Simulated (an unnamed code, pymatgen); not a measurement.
## NbSi: calculated diffraction lines

```cif
data_sample
_cell_length_a 2.68541
_cell_length_b 2.68541
_cell_length_c 5.13935
_cell_angle_alpha 90.0000
_cell_angle_beta 90.0000
_cell_angle_gamma 90.0000
_space_group_name_H-M_alt 'P4/mmm'
_space_group_IT_number 123
loop_
_space_group_symop_operation_xyz
  'x,y,z'
  '-x,-y,-z'
  '-y,x,z'
  'y,-x,-z'
  '-x,-y,z'
  'x,y,-z'
  'y,-x,z'
  '-y,x,-z'
  'x,-y,-z'
  '-x,y,z'
  '-y,-x,-z'
  'y,x,z'
  '-x,y,-z'
  'x,-y,z'
  'y,x,-z'
  '-y,-x,z'
loop_
_atom_site_label
_atom_site_type_symbol
_atom_site_fract_x
_atom_site_fract_y
_atom_site_fract_z
_atom_site_occupancy
  Nb1 Nb 0.000000 0.000000 0.500000 1
  Si1 Si 0.000000 0.000000 0.000000 1
```

The structure is made up (other elements in a known structure type) and was relaxed with DFT (PBE) in that symmetry; it need not be stable.

Q: Which lines appear with neutrons of λ = 1 Å between 1° and 80°, and how strong are they (lines of intensity 0.1 or more; no thermal factor)?

```csv
2θ (°),d (Å),I,hkl
11.166,5.1393,12.2,001
21.461,2.6854,100.0,100
22.440,2.5697,45.9,002
24.254,2.3801,10.6,101
30.534,1.8989,50.9,110
31.246,1.8566,97.5,102
32.605,1.7812,6.1,111
33.939,1.7131,1.4,003
38.223,1.5272,67.3,112
40.510,1.4443,4.1,103
43.725,1.3427,26.5,200
45.273,1.2991,3.4,201
45.804,1.2848,12.2,004
46.294,1.2720,3.2,113
49.207,1.2010,43.2,210
49.689,1.1900,42.5,202
50.625,1.1694,5.5,211
51.113,1.1590,40.6,104
54.718,1.0880,72.6,212
56.051,1.0641,35.0,114
56.476,1.0568,2.3,203
58.214,1.0279,0.6,005
61.121,0.9834,4.1,213
62.780,0.9600,2.0,105
63.556,0.9494,14.4,220
64.761,0.9336,1.9,221
65.179,0.9283,27.9,204
67.165,0.9039,1.8,115
67.914,0.8951,13.2,300
68.309,0.8906,26.1,222
69.080,0.8819,1.7,301
69.485,0.8774,51.0,214
71.427,0.8566,6.2,006
72.142,0.8492,24.3,310
72.526,0.8453,24.1,302
73.278,0.8378,3.2,311
74.041,0.8304,1.6,223
75.557,0.8162,1.5,205
75.571,0.8161,23.0,106
76.648,0.8063,45.2,312
78.134,0.7934,1.5,303
79.626,0.7809,2.9,215
79.639,0.7808,21.6,116
```

The strongest lines are 100 at 21.46°, 102 at 31.25° and 212 at 54.72°. These are simulated lines (pymatgen; kinematic powder neutron diffraction, constant wavelength, bound coherent scattering lengths of natural elements, Lorentz factor 1/(sin² θ cos θ), nuclear scattering alone).

Intensity goes as |F|² × multiplicity × Lorentz factor, with F = Σ b exp(−B s²) × Σ exp 2πi(hx + ky + lz) over the elements, s = sin θ/λ (b in fm):

| hkl | s (Å⁻¹) | Nb: b·T × phase sum | Si: b·T × phase sum | abs F | m | L | I |
| --- | --- | --- | --- | --- | --- | --- | --- |
| 100 | 0.186 | 7.05 × (1.00) | 4.15 × (1.00) | 11.2 | 4 | 29.4 | 100.0 |
| 002 | 0.195 | 7.05 × (1.00) | 4.15 × (1.00) | 11.2 | 2 | 26.9 | 45.9 |
| 004 | 0.389 | 7.05 × (1.00) | 4.15 × (1.00) | 11.2 | 2 | 7.2 | 12.2 |

For 100, |F| is 100 % of what all atoms in phase would give; for 100 it is 100 %.

Measured cost of the runs behind these results (NbSi), all on 4 threads of Arm Neoverse V2, shared host:

| program | run | level | atoms | k-mesh | cutoff | wall time |
| --- | --- | --- | --- | --- | --- | --- |
| pymatgen | neutron powder pattern | – | – | – | – | 1.2 s |
| unnamed code | cell relaxation | PBE | 2 | 10×10×5 | 420 eV | 2 s |

[Logs are printed without paths, hosts, clocks, repeated set-up lines and the standing remarks that a program may print on its own settings, such as how far it seeks lower states.]

[A formula made up here can match a known compound.]
